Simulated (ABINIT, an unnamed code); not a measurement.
# AlGaP2 (zincblende [001] superlattice) (P-4m2): G0W0 with ABINIT, start to end, part 2 of 2

How does a plane-wave GW calculation on AlGaP2 (zincblende [001] superlattice) (P-4m2) run from the first input to the gap?

ABINIT 10.8.3; LDA and many-body steps on it, plane waves. Known limits of the many-body steps: not at the basis limit; no spin-orbit coupling; coarse k mesh.

So far. Step 2 (Ground state): The gap is indirect, with the least direct gap 0.017 eV higher. Step 3 (Empty states on the mesh, 4×4×1 mesh, 495 bands): On this mesh the gap is 1.370 eV.

The structure was built from a prototype and need not be the compound's stable phase.

## 4. Screening, 4×4×1 mesh, 451 bands, screening to 217.7 eV

The RPA dielectric matrix is built and inverted for each q.

This step: RPA screening on LDA, plane waves, norm-conserving pseudopotentials.

run.abi

```
acell 3*1.0 Angstrom
rprim 
  3.830688026616 0.000000000000 0.000000000000
  0.000000000000 3.830688026616 0.000000000000
  0.000000000000 0.000000000000 10.811721954757
ntypat 3
znucl 31 15 13
natom 8
typat 1 2 1 2 3 2 3 2
xred 
  -0.000000000000 0.000000000000 0.063441387724
  0.500000000000 0.000000000000 0.187500000000
  0.500000000000 0.500000000000 0.311558612276
  -0.000000000000 0.500000000000 0.436103697688
  -0.000000000000 0.000000000000 0.561612115220
  0.500000000000 0.000000000000 0.687500000000
  0.500000000000 0.500000000000 0.813387884780
  -0.000000000000 0.500000000000 0.938896302312
pp_dirpath "pseudos"
pseudos "Ga.upf, P.upf, Al.upf"
ecut 45
ngkpt 4 4 1
nshiftk 1
shiftk 0 0 0
kptopt 1
chksymbreak 0
istwfk *1
occopt 1
irdwfk 1
optdriver 3
nband 451
ecuteps 8
inclvkb 2
awtr 1
symchi 1
indata_prefix "in"
outdata_prefix "out"
tmpdata_prefix "tmp"
```

Command:

```sh
$ OMP_NUM_THREADS=1 mpirun -n 4 abinit run.abi > log
```

Numbers of over 12 decimals in the logs are rounded to 6 here.

Log:

```text
.Version 10.8.3 of ABINIT. v10.8.2 released Aug 2026.

 Symmetries : space group P-4 m 2 (#115); Bravais tP (primitive tetrag.)
[... echo of the input left out ...]
== DATASET  1 ==================================================================
-   mpi_nproc: 4, omp_nthreads: 1 (-1 if OMP is not activated)

--- !DatasetInfo
iteration_state: {dtset: 1, }
dimensions: {natom: 8, nkpt: 6, mband: 451, nsppol: 1, nspinor: 1, nspden: 1, mpw: 15521, }
cutoff_energies: {ecut:  45.0, pawecutdg:  -1.0, }
electrons: {nelect:   6.80000000E+01, charge:   0.00000000E+00, occopt:   1.00000000E+00, tsmear:   1.00000000E-02, }

 SCREENING: Calculation of the susceptibility and dielectric matrices

 Based on a program developped by R.W. Godby, V. Olevano, G. Onida, and L. Reining.
 Incorporated in ABINIT by V. Olevano, G.-M. Rignanese, and M. Torrent.
.Using double precision arithmetic ; gwpc =  8

[... cell and pseudopotentials left out ...]
--------------------------------------------------------------------------------

 ==== K-mesh for the wavefunctions ====
 Number of points in the irreducible wedge :     6
[... list of points left out ...]
 Together with  8 symmetry operations and time-reversal symmetry
 yields    16 points in the full Brillouin Zone.

 ==== Q-mesh for the screening function ====
 Number of points in the irreducible wedge :     6
[... list of points left out ...]
 Together with  8 symmetry operations and time-reversal symmetry
 yields    16 points in the full Brillouin Zone.

 setmesh: FFT mesh size selected  =    36x   36x   96
          total number of points  =       124416

 vcoul_init : cutoff-mode = AUXILIARY_FUNCTION
 q-points for optical limit:   1
     1)      0.000010    0.000020    0.000030

- screening: taking advantage of time-reversal symmetry
- Maximum band index for partially occupied states nbvw = 34
- Remaining bands to be divided among processors   nbcw = 417
- Number of bands treated by each node ~104

 Number of electrons calculated from density =   68.0000; Expected =   68.0000
 average of density, n =  0.063513
 r_s =    1.5548
 omega_plasma =   24.3101 [eV]

 calculating chi0 at frequencies [eV] :
  1    0.000000E+00    0.000000E+00
  2    0.000000E+00    2.431014E+01

--------------------------------------------------------------------------------
  q-point number  1        q = ( 0.000000, 0.000000, 0.000000) [r.l.u.]
--------------------------------------------------------------------------------
[... chi0 elements left out ...]
 For q-point:  0.000010 0.000020 0.000030
  dielectric constant =  11.8007
  dielectric constant without local fields =  13.1645

  Average fulfillment of the sum rule on Im[epsilon] for q-point    1 :     61.20  [%]
[... wings left out ...]
  q-point number  2        q = ( 0.250000, 0.000000, 0.000000) [r.l.u.]
--------------------------------------------------------------------------------
[... chi0 elements left out ...]
  Average fulfillment of the sum rule on Im[epsilon] for q-point    2 :     62.16  [%]

 [... 4 further q-points ...]
```

Numbers from this step:

| Item | Value |
| --- | --- |
| ε∞ with local fields, on this mesh, along the program's q direction | 11.80 |
| the same without local fields | 13.16 |
| plasma frequency | 24.31 eV |
| plane waves in the screening matrix | 1191 |

Local fields lower ε∞ by 10 %. On a Γ-centred mesh this coarse the value itself is usually too large, while a short band sum pulls it down.

## 5. Self-energy, 4×4×1 mesh, 451 bands, screening to 217.7 eV

The self-energy is evaluated for the states that the input lists, and the levels follow from it, in one-shot runs by the linearised quasiparticle equation.

This step: G0W0 on LDA, plane waves, norm-conserving pseudopotentials.

Edit run.abi of step 4 so:

```diff
@@ -29,8 +29,17 @@
 irdwfk 1
-optdriver 3
+optdriver 4
 nband 451
+gwcalctyp 0
+ecutsigx 45
+symsigma 1
+nkptgw 2
+kptgw 
+  0.0000000000 0.0000000000 0.0000000000
+  0.5000000000 0.5000000000 0.0000000000
+bdgw 
+  33 36
+  33 36
 ecuteps 8
-inclvkb 2
-awtr 1
-symchi 1
+irdscr 1
+ppmodel 1
 indata_prefix "in"
```

Log:

```text
.Version 10.8.3 of ABINIT. v10.8.2 released Aug 2026.

 Symmetries : space group P-4 m 2 (#115); Bravais tP (primitive tetrag.)
[... echo of the input left out ...]
== DATASET  1 ==================================================================
-   mpi_nproc: 4, omp_nthreads: 1 (-1 if OMP is not activated)

--- !DatasetInfo
iteration_state: {dtset: 1, }
dimensions: {natom: 8, nkpt: 6, mband: 451, nsppol: 1, nspinor: 1, nspden: 1, mpw: 15521, }
cutoff_energies: {ecut:  45.0, pawecutdg:  -1.0, }
electrons: {nelect:   6.80000000E+01, charge:   0.00000000E+00, occopt:   1.00000000E+00, tsmear:   1.00000000E-02, }

 SIGMA: Calculation of the GW corrections

 Based on a program developped by R.W. Godby, V. Olevano, G. Onida, and L. Reining.
 Incorporated in ABINIT by V. Olevano, G.-M. Rignanese, and M. Torrent.
.Using double precision arithmetic ; gwpc =  8

[... cell and pseudopotentials left out ...]
--------------------------------------------------------------------------------

 ==== K-mesh for the wavefunctions ====
 Number of points in the irreducible wedge :     6
[... list of points left out ...]
 Together with  8 symmetry operations and time-reversal symmetry
 yields    16 points in the full Brillouin Zone.

 ==== Q-mesh for screening function ====
 Number of points in the irreducible wedge :     6
[... list of points left out ...]
 Together with  8 symmetry operations and time-reversal symmetry
 yields    16 points in the full Brillouin Zone.

 vcoul_init : cutoff-mode = AUXILIARY_FUNCTION
 q-points for optical limit:   1
     1)      0.000010    0.000020    0.000030
 setmesh: FFT mesh size selected  =    48x   48x  128
          total number of points  =       294912

 Number of electrons calculated from density =   68.0000; Expected =   68.0000
 average of density, n =  0.063513
 r_s =    1.5548
 omega_plasma =   24.3101 [eV]

 === KS Band Gaps ===
  >>>> For spin  1
   Minimum direct gap =   1.3873 [eV], located at k-point      :   0.0000  0.0000  0.0000
   Fundamental gap    =   1.3699 [eV], Top of valence bands at :   0.0000  0.0000  0.0000
                                       Bottom of conduction at :   0.5000  0.5000  0.0000
 SIGMA fundamental parameters:
 PLASMON POLE MODEL  1
 number of plane-waves for SigmaX                15521
 number of plane-waves for SigmaC and W           1191
 number of plane-waves for wavefunctions         15521
 number of bands                                   451
 number of independent spin polarizations            1
 number of spinorial components                      1
 number of k-points in IBZ                           6
 number of q-points in IBZ                           6
 number of symmetry operations                       8
 number of k-points in BZ                           16
 number of q-points in BZ                           16
 number of frequencies for dSigma/dE                 9
 frequency step for dSigma/dE [eV]                0.25
 number of omega for Sigma on real axis              0
 max omega for Sigma on real axis  [eV]           0.00
 zcut for avoiding poles [eV]                     0.10

 EPSILON^-1 parameters (SCR file):
 dimension of the eps^-1 matrix on file           1191
 dimension of the eps^-1 matrix used              1191
 number of plane-waves for wavefunctions         15521
 number of bands                                   451
 number of q-points in IBZ                           6
 number of frequencies                               2
 number of real frequencies                          1
 number of imag frequencies                          1

 matrix elements of self-energy operator (all in [eV])

 Perturbative Calculation

--- !SelfEnergy_ee
iteration_state: {dtset: 1, }
kpoint     : [   0.000,    0.000,    0.000, ]
spin       : 1
KS_gap     :    1.387
QP_gap     :    2.245
Delta_QP_KS:    0.858
data: !SigmaeeData |
     Band     E0 <VxcDFT>   SigX SigC(E0)      Z dSigC/dE  Sig(E)    E-E0       E
       33   4.829 -12.652 -14.729   1.185   0.773  -0.294 -13.342  -0.690   4.138
       34   4.829 -12.652 -14.729   1.185   0.773  -0.294 -13.342  -0.690   4.138
       35   6.216  -9.224  -5.205  -3.810   0.799  -0.251  -9.057   0.167   6.383
       36   6.706 -10.703  -6.440  -3.856   0.794  -0.259 -10.379   0.323   7.029

--- !SelfEnergy_ee
iteration_state: {dtset: 1, }
kpoint     : [   0.500,    0.500,    0.000, ]
spin       : 1
KS_gap     :    3.850
QP_gap     :    4.748
Delta_QP_KS:    0.898
data: !SigmaeeData |
     Band     E0 <VxcDFT>   SigX SigC(E0)      Z dSigC/dE  Sig(E)    E-E0       E
       33   2.349 -11.437 -14.336   1.940   0.762  -0.312 -12.168  -0.731   1.618
       34   2.349 -11.437 -14.336   1.940   0.762  -0.312 -12.168  -0.731   1.618
       35   6.199  -9.232  -5.271  -3.753   0.800  -0.251  -9.066   0.167   6.365
       36   6.246  -9.319  -5.351  -3.758   0.800  -0.250  -9.151   0.168   6.414

== END DATASET(S) ==============================================================
================================================================================

 -outvars: echo values of variables after computation  --------
           etotal      0.0000000000E+00
            nband         451
             nkpt           6
          spgroup         115
 [... the other variables as echoed above ...]

 Calculation completed.
```

Numbers from this step:

```yaml
g0w0_gap_on_the_points_computed: 2.227 eV
starting_gap_on_the_mesh: 1.370 eV
k_of_the_valence_top: 0, 0, 0
k_of_the_conduction_bottom: 0.5, 0.5, 0
z_at_the_valence_top: 0.773
z_at_the_conduction_bottom: 0.8
least_direct_g0w0_gap_on_the_computed_points: 2.245 eV
```

The gap on the mesh goes from 1.37 eV to 2.23 eV, a correction of +0.86 eV.

Limits: finite bands, cutoff and mesh; no spin-orbit coupling; coarse k mesh. v1 is the top filled band, c1 the lowest empty one. Levels before and after the correction, in eV, zero at the valence-band top of each column:

```csv
,conduction bottom,valence top
Kohn-Sham,1.37,0.00
G0W0,2.23,0.00
```

|  | level | energy (eV) |
| --- | --- | --- |
| Kohn-Sham | Γ v2-v1 | 0.000 |
| Kohn-Sham | Γ c1 | 1.387 |
| Kohn-Sham | Γ c2 | 1.877 |
| Kohn-Sham | (0.5 0.5 0) v2-v1 | -2.480 |
| Kohn-Sham | (0.5 0.5 0) c1 | 1.370 |
| Kohn-Sham | (0.5 0.5 0) c2 | 1.417 |
| G0W0 | Γ v2-v1 | 0.000 |
| G0W0 | Γ c1 | 2.245 |
| G0W0 | Γ c2 | 2.891 |
| G0W0 | (0.5 0.5 0) v2-v1 | -2.520 |
| G0W0 | (0.5 0.5 0) c1 | 2.227 |
| G0W0 | (0.5 0.5 0) c2 | 2.276 |

## 7. Results

```
LDA gap              : 1.37 eV, indirect (only 17 meV under the direct gap)
G0W0 gap on the mesh : 2.23 eV
GW settings          : 4×4×1 mesh, 451 bands, screening to 217.7 eV, Godby-Needs plasmon pole
known limits         : not at the basis limit; no spin-orbit coupling; coarse k mesh
```

G0W0 moves the gap on the mesh from 1.37 eV to 2.23 eV (+0.86 eV), with Z of 0.77 and 0.80 at the edges. Local fields lower the RPA ε∞ on this mesh from 13.16 to 11.80; a Γ-centred mesh this coarse tends to raise both, most where the direct gap is narrow, while a short band sum lowers them. Only 2 of the mesh's irreducible points were corrected, so a valley elsewhere could overtake. Bands and cutoff are finite, so the gap is not at the basis limit. The miss can reach some tenths of an eV and take either sign; the mesh is an error of its own. In the G0W0 run levels were corrected at 2 k points alone, so a gap called «on the mesh» is the least over those, and an edge elsewhere would be missed. The 4×4×1 mesh is coarse for this cell, which bears on the long-range parts of exchange and screening. The many-body steps are scalar-relativistic: spin-orbit coupling is not in them.

[Paths, hosts, dates, memory and timing lines, banners, echoed tables and standing remarks are left out of the program output.]

[Logs are printed without paths, hosts, clocks, repeated set-up lines and the standing remarks that a program may print on its own settings, such as how far it seeks lower states.]

[Runs of the session that timed out or met a known fault of the program may be left out.]

[Hosts, paths, dates, database ids (printed as entryN), source tags and the programs' standing remarks are cut or masked in the printed files.]

[G0W0 gaps are taken among the corrected bands and points alone; a level outside them can change the order at an edge.]

[Where the unnamed code stands beside ABINIT at settings called matched, ABINIT's density can come from a denser mesh and the files from another edition; pairs whose starting gaps differed by over 0.03 eV were left out, so agreement reads better than it is.]
